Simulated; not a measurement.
# 1T-ZnBr2 bilayer (AA) in a perpendicular field, part 2 of 2

What dipole does a perpendicular field induce in the 1T-ZnBr2 bilayer (AA), and does the gap follow? A positive field points along +c.

Plane-wave DFT, PBE-D3(BJ), built-in PAW (the session's first sound run).

So far, gap on the k-mesh (eV): step 2 (relaxation) 3.40; step 6 (atoms held, field 0.1 V/Å) 3.31; step 7 (single point, field 0.2 V/Å) 3.15; step 10 (relaxing in the field, field 0.1 V/Å) 3.34; step 11 (field on, atoms free, field -0.1 V/Å) 3.34.

## 12. Response, atoms relaxed

This step: plane-wave DFT, PBE-D3(BJ), built-in PAW; response to a field along the normal, atoms relaxed.

The same analysis on the two relaxed runs holds the ionic part too; their mesh is coarser, so small differences from the held value can come from that.

This step gave:

```
equivalent conductor thickness p/(ε₀AE) : 9.826 Å
distance between the outer atoms        : 9.220 Å
```

The dipole of the cell by applied field:

```
applied field (V/Å)  dipole of the cell (e·Å)
            -0.1000                   -0.0659
             0.1000                    0.0659
```

Local field over the applied field, running mean. From the potentials at -0.1 and 0.1 V/Å; running mean over 2.5 Å. Table of local field over applied field by z:

```
z (Å)  local field over applied field
    5                           0.997
    6                           0.972
    7                           0.736
    8                           0.622
    9                           0.287
   10                          -0.149
   11                          -0.143
   12                           0.287
   13                           0.480
   14                           0.384
   15                           0.403
   16                         -0.0187
   17                          -0.199
   18                           0.168
   19                           0.621
   20                           0.652
   21                           0.954
   22                           0.996
   23                           1.000
```

Electrons, planar mean, per unit field. The induced electron density by z:

```
z (Å)  induced electron density (e/Å³ per V/Å)
  5.0                                   9.3e-6
  5.5                                   3.1e-5
  6.0                                   1.2e-4
  6.5                                   3.7e-4
  7.0                                  0.00115
  7.5                                  0.00336
  8.0                                  0.00839
  8.5                                  0.00645
  9.0                                   2.8e-4
  9.5                                 -0.00961
 10.0                                  -0.0474
 10.5                                  0.00418
 11.0                                   0.0447
 11.5                                  0.00901
 12.0                                  -3.4e-4
 12.5                                 -0.00665
 13.0                                 -0.00734
 13.5                                 -0.00117
 14.0                                  0.00438
 14.5                                  0.00942
 15.0                                  0.00176
 15.5                                 -0.00268
 16.0                                  -0.0203
 16.5                                  -0.0993
 17.0                                    0.101
 17.5                                   0.0187
 18.0                                  0.00178
 18.5                                 -0.00227
 19.0                                  -0.0101
 19.5                                 -0.00527
 20.0                                 -0.00185
 20.5                                  -6.2e-4
 21.0                                  -2.0e-4
 21.5                                  -6.0e-5
 22.0                                  -1.5e-5
 22.5                                  -5.1e-6
```

The induced dipole is that of a conductor 9.83 Å thick.

## 13. Same geometry, cutoff 420 eV, functional LDA

This step: plane-wave DFT, LDA, built-in PAW.

The geometry is kept and the functional is LDA; other changes against the main runs: SCF threshold 1.0e-10 → 1.0e-09 eV, k-mesh 18×18×1 → 6×6×1 and no dispersion term, which doesn't act on the electrons.

The input, input.yaml:

```yaml
crystal:
  lattice:
    - [3.7445244727, 0.0, 0.0]
    - [-1.8722622363, 3.2428533184, 0.0]
    - [0.0, 0.0, 27.2222969501]
  atoms:
    - { symbol: Br, position: [0.6666666667, 0.3333333333, 0.3306113373] }
    - { symbol: Zn, position: [0.0, 0.0, 0.3854233633] }
    - { symbol: Br, position: [0.3333333333, 0.6666666667, 0.4400561403] }
    - { symbol: Br, position: [0.6666666667, 0.3333333333, 0.5599438597] }
    - { symbol: Zn, position: [0.0, 0.0, 0.6145766367] }
    - { symbol: Br, position: [0.3333333333, 0.6666666667, 0.6693886627] }
kpoints:
  mp_grid: { grid: [6, 6, 1] }
hamiltonian:
  xc: lda
scf:
  occupations: { method: fermi_dirac, width: 0.05 }
  convergence: { dr2_threshold: 1.0e-09 }
efield:
  axis: 3
  dipole_correction: true
  ramp_position: 0.9596
  ramp_width: 0.0808
  amplitude: 0.1
output:
  write_potential: true
  write_density: true
  volumetric_format: npy
```

The run is started by

```console
> dft run input.yaml --threads 4 --pin off --max-ram 12288MiB --backend cpu --events-out ev --progress --plain --runs-dir out
```

Wall time 2.3 s (4 threads of AMD EPYC 9R14 (Zen 4), shared host); peak memory 0.6 GiB; 7.8 s of CPU time.

Numbers from this step:

* dipole along the normal: 0.06218 e·Å

The dipole is 0.0622 e·Å.

## 14. Same geometry, cutoff 420 eV, functional LDA (run 2)

The same run in the opposite field.

Edit input.yaml of step 13 so:

```diff
@@ -24,3 +24,3 @@
   ramp_width: 0.0808
-  amplitude: 0.1
+  amplitude: -0.1
 output:
```

Elapsed: 2.1 s, on 4 threads; peak memory 0.62 GiB; 7.3 s of CPU time.

The dipole is -0.0622 e·Å.

## 15. Response at this level

This step: plane-wave DFT, LDA, built-in PAW; response to a field along the normal, atoms held.

The two signs of the field give the slope at this level.

Numbers from this step:

```
equivalent conductor thickness p/(ε₀AE) : 9.266 Å
distance between the outer atoms        : 9.222 Å
```

The induced dipole is that of a conductor 9.27 Å thick.

## 16. Same geometry, cutoff 420 eV, functional PBE

This step: plane-wave DFT, PBE, built-in PAW.

The geometry is kept and the functional is PBE; other changes against the main runs: SCF threshold 1.0e-10 → 1.0e-09 eV, k-mesh 18×18×1 → 6×6×1 and no dispersion term, which doesn't act on the electrons.

Edit input.yaml of step 14 so:

```diff
@@ -15,3 +15,3 @@
 hamiltonian:
-  xc: lda
+  xc: pbe
 scf:
@@ -24,3 +24,3 @@
   ramp_width: 0.0808
-  amplitude: -0.1
+  amplitude: 0.1
 output:
```

It took 2.1 s on 4 threads; peak memory 0.62 GiB; 7.4 s of CPU time.

The dipole is 0.0617 e·Å.

## 17. Same geometry, cutoff 420 eV, functional PBE (run 2)

Edit input.yaml of step 16 so:

```diff
@@ -24,3 +24,3 @@
   ramp_width: 0.0808
-  amplitude: 0.1
+  amplitude: -0.1
 output:
```

The job ended after 2.2 s (4 threads; peak memory 0.63 GiB).

The dipole is -0.0617 e·Å.

## 18. Response at this level

This step: plane-wave DFT, PBE, built-in PAW; response to a field along the normal, atoms held.

The induced dipole is that of a conductor 9.19 Å thick.

## 19. Same geometry, cutoff 500 eV, functional r2SCAN

This step: plane-wave DFT, r2SCAN, built-in PAW.

The geometry is kept and the functional is r2SCAN; other changes against the main runs: SCF threshold 1.0e-10 → 1.0e-09 eV, cutoff 420 → 500, k-mesh 18×18×1 → 6×6×1 and no dispersion term, which doesn't act on the electrons.

Edit input.yaml of step 17 so:

```diff
@@ -15,3 +15,3 @@
 hamiltonian:
-  xc: pbe
+  xc: r2scan
 scf:
@@ -24,3 +24,3 @@
   ramp_width: 0.0808
-  amplitude: -0.1
+  amplitude: 0.1
 output:
```

Run time: 5.7 s. Hardware: 4 threads; peak memory 1.2 GiB; 21 s of CPU time.

The dipole is 0.0603 e·Å.

## 20. Same geometry, cutoff 500 eV, functional r2SCAN (run 2)

Edit input.yaml of step 19 so:

```diff
@@ -24,3 +24,3 @@
   ramp_width: 0.0808
-  amplitude: 0.1
+  amplitude: -0.1
 output:
```

It took 5.6 s on 4 threads; peak memory 1.2 GiB; 21 s of CPU time.

The dipole is -0.0603 e·Å.

## 21. Response at this level

This step: plane-wave DFT, r2SCAN, built-in PAW; response to a field along the normal, atoms held.

The induced dipole is that of a conductor 8.98 Å thick.

## 22. Same geometry, cutoff 420 eV, functional HSE06

This step: plane-wave DFT, HSE06, built-in PAW.

The geometry is kept and the functional is HSE06; other changes against the main runs: SCF threshold 1.0e-10 → 1.0e-09 eV, k-mesh 18×18×1 → 6×6×1 and no dispersion term, which doesn't act on the electrons.

Edit input.yaml of step 20 so:

```diff
@@ -15,3 +15,3 @@
 hamiltonian:
-  xc: r2scan
+  xc: hse06
 scf:
@@ -24,3 +24,3 @@
   ramp_width: 0.0808
-  amplitude: -0.1
+  amplitude: 0.1
 output:
```

Wall time 40 s (4 threads); peak memory 4.2 GiB; 2.5 min of CPU time.

The dipole is 0.0599 e·Å.

## 23. Same geometry, cutoff 420 eV, functional HSE06 (run 2)

Edit input.yaml of step 22 so:

```diff
@@ -24,3 +24,3 @@
   ramp_width: 0.0808
-  amplitude: 0.1
+  amplitude: -0.1
 output:
```

Run time: 38 s. Hardware: 4 threads; peak memory 4.2 GiB.

The dipole is -0.0599 e·Å.

## 24. The series together

Times are for 4 threads of AMD EPYC 9R14 (Zen 4), shared host. Results by setting:

```
no.  functional     field  dipole along the normal (e·Å)   time  memory (GiB)
  1         lda   0.1 V/Å                        0.06218  2.3 s          0.60
  2         lda  -0.1 V/Å                       -0.06218  2.1 s          0.62
  3         pbe   0.1 V/Å                        0.06166  2.1 s          0.62
  4         pbe  -0.1 V/Å                       -0.06166  2.2 s          0.63
  5      r2scan   0.1 V/Å                        0.06027  5.7 s           1.2
  6      r2scan  -0.1 V/Å                       -0.06028  5.6 s           1.2
  7       hse06   0.1 V/Å                        0.05990   40 s           4.2
  8       hse06  -0.1 V/Å                       -0.05990   38 s           4.2
```

## 25. Response at this level

This step: plane-wave DFT, HSE06, built-in PAW; response to a field along the normal, atoms held.

The induced dipole is that of a conductor 8.93 Å thick.

## 26. Varying the input

This step: plane-wave DFT, PBE-D3(BJ), built-in PAW.

A run with a changed input: it repeats the earlier run at 0.05 V/Å with scf.occupations.method from fermi_dirac to gaussian, scf.occupations.width from 0.05 to 0.005 and basis.xc_grid to 1.

input.yaml, the sections that differ from step 23:

```yaml
kpoints:
  mp_grid: { grid: [18, 18, 1] }
  band_path:
    path: [[0, 0, 0], [0.5, 0, 0], [0.33333333, 0.33333333, 0], [0, 0, 0]]
    npoints: 16
hamiltonian:
  xc: pbe
  dispersion: d3bj
scf:
  occupations: { method: gaussian, width: 0.005 }
  convergence: { dr2_threshold: 1.0e-10 }
efield:
  axis: 3
  dipole_correction: true
  ramp_position: 0.97
  ramp_width: 0.06
  amplitude: 0.05
basis:
  xc_grid: 1
# crystal, output: as in step 23
```

Run time: 12 s. Hardware: 4 threads; peak memory 0.89 GiB; 46 s of CPU time.

This step gave:

```yaml
gap_on_the_k_mesh: 3.369 eV
dipole_along_the_normal: 0.03083 e·Å
gap_along_the_path: 3.369 eV
smallest_direct_gap_along_the_path: 3.393 eV
gap_the_smaller_of_path_and_mesh: 3.369 eV
```

Electronic bands along the path, in eV, zero at the Fermi level of the run, which the smearing sets inside the gap:

```
  point  band 23  band 24  band 25  band 26  band 27  band 28  band 29  band 30
      Γ    -1.80    -1.80    -1.71    -1.71     1.68     2.27     3.80     3.89
halfway    -2.53    -2.09    -1.87    -1.75     2.49     2.73     4.47     4.79
      M    -2.28    -2.17    -2.02    -1.88     1.69     1.84     4.54     4.63
halfway    -2.46    -2.36    -2.20    -2.08     2.21     2.32     5.25     5.57
      K    -2.54    -2.53    -2.20    -2.18     2.38     2.72     5.63     5.64
halfway    -2.41    -2.32    -2.16    -1.92     2.72     2.82     5.16     5.30
      Γ    -1.80    -1.80    -1.71    -1.71     1.68     2.27     3.80     3.89
```

```
                               quantity  this run  earlier run  difference
          dipole along the normal (e·Å)   0.03083      0.03083      2.7e-7
                gap along the path (eV)     3.369        3.369           0
smallest direct gap along the path (eV)     3.393        3.393           0
                 gap on the k-mesh (eV)     3.369        3.369     -1.1e-9
```

Nothing in the table moves by 0.01 in its unit (for the dipole 0.5 % and 5e-5 e·Å).

## 27. A changed input

This step: plane-wave DFT, PBE-D3(BJ), built-in PAW, but for the change named below.

Another changed input: it repeats the earlier run at 0.05 V/Å with scf.mixing.algorithm to anderson, scf.mixing.beta to 0.5 and hamiltonian.xc from pbe to r2scan.

Edit input.yaml of step 26 so:

```diff
@@ -18,7 +18,8 @@
 hamiltonian:
-  xc: pbe
+  xc: r2scan
   dispersion: d3bj
 scf:
-  occupations: { method: gaussian, width: 0.005 }
+  occupations: { method: fermi_dirac, width: 0.05 }
   convergence: { dr2_threshold: 1.0e-10 }
+  mixing: { algorithm: anderson, beta: 0.5 }
 efield:
@@ -33,3 +34 @@
   volumetric_format: npy
-basis:
-  xc_grid: 1
```

Wall time 22 s (4 threads); peak memory 1.5 GiB; 85 s of CPU time.

Numbers from this step:

- gap on the k-mesh: 3.924 eV
- dipole along the normal: 0.03013 e·Å
- gap along the path: 3.925 eV
- smallest direct gap along the path: 4.087 eV
- gap, the smaller of path and mesh: 3.924 eV

The electronic bands at the labelled points (eV, zero at the Fermi level of the run, which the smearing sets inside the gap):

```
  point  band 23  band 24  band 25  band 26  band 27  band 28  band 29  band 30
      Γ    -2.12    -2.12    -2.03    -2.03     2.06     2.63     4.20     4.29
halfway    -2.85    -2.40    -2.19    -2.06     2.76     3.00     4.90     5.24
      M    -2.60    -2.49    -2.34    -2.20     1.93     2.07     4.89     5.00
halfway    -2.78    -2.69    -2.52    -2.40     2.44     2.56     5.62     5.97
      K    -2.86    -2.85    -2.52    -2.51     2.60     2.96     6.01     6.03
halfway    -2.72    -2.63    -2.47    -2.24     2.98     3.08     5.65     5.73
      Γ    -2.12    -2.12    -2.03    -2.03     2.06     2.63     4.20     4.29
```

```
                               quantity  this run  earlier run  difference
          dipole along the normal (e·Å)   0.03013      0.03083     -7.0e-4
                gap along the path (eV)     3.925        3.369        0.56
smallest direct gap along the path (eV)     4.087        3.393        0.69
                 gap on the k-mesh (eV)     3.924        3.369        0.56
```

What moves beyond 0.01 in its unit (for the dipole 0.5 % and 5e-5 e·Å): smallest direct gap along the path (+0.694 eV), gap on the k-mesh (+0.556 eV), gap along the path (+0.556 eV) and dipole along the normal (-0.000698 e·Å).

## 28. Summary of results

| Quantity | Value |
| --- | --- |
| gap without field | 3.39 eV |
| ionisation energy, upper face | 6.97 eV |
| electron affinity, upper face | 3.57 eV |
| equivalent conductor thickness, atoms held | 9.19 Å |
| equivalent conductor thickness, atoms relaxed | 9.83 Å |
| equivalent conductor thickness, LDA | 9.27 Å |
| equivalent conductor thickness, PBE | 9.19 Å |
| equivalent conductor thickness, r2SCAN | 8.98 Å |
| equivalent conductor thickness, HSE06 | 8.93 Å |

What this shows: The induced dipole equals that of a perfect conductor 9.19 Å thick, while the outer atoms lie 9.22 Å apart; an out-of-plane ε follows only once a thickness t is chosen, by 1 − 1/ε = 9.19 Å / t. The gap goes from 3.39 eV to 2.98 eV at 0.3 V/Å. In a field the lowest empty level of a wide-gap layer can be a state in the vacuum, whose place depends on the cell. Letting the atoms follow the field adds 0.64 Å to the equivalent conductor thickness: the ionic part of the response. Across the functionals the thickness runs from 8.93 to 9.27 Å; those runs use a coarser k-mesh, so they are to be compared with each other. Semilocal functionals give gaps that are too small, and excitons are not included. Spin-orbit coupling is left out.

[Logs are printed without paths, hosts, clocks, repeated set-up lines and the standing remarks that a program may print on its own settings, such as how far it seeks lower states.]

[Hosts, paths, dates, database ids (printed as entryN), source tags and the programs' standing remarks are cut or masked in the printed files.]

[Maps of the electrostatic potential energy from the program leave out the sawtooth potential of an applied field or a dipole correction, so their vacuum need not be flat; planar profiles and work functions include it.]
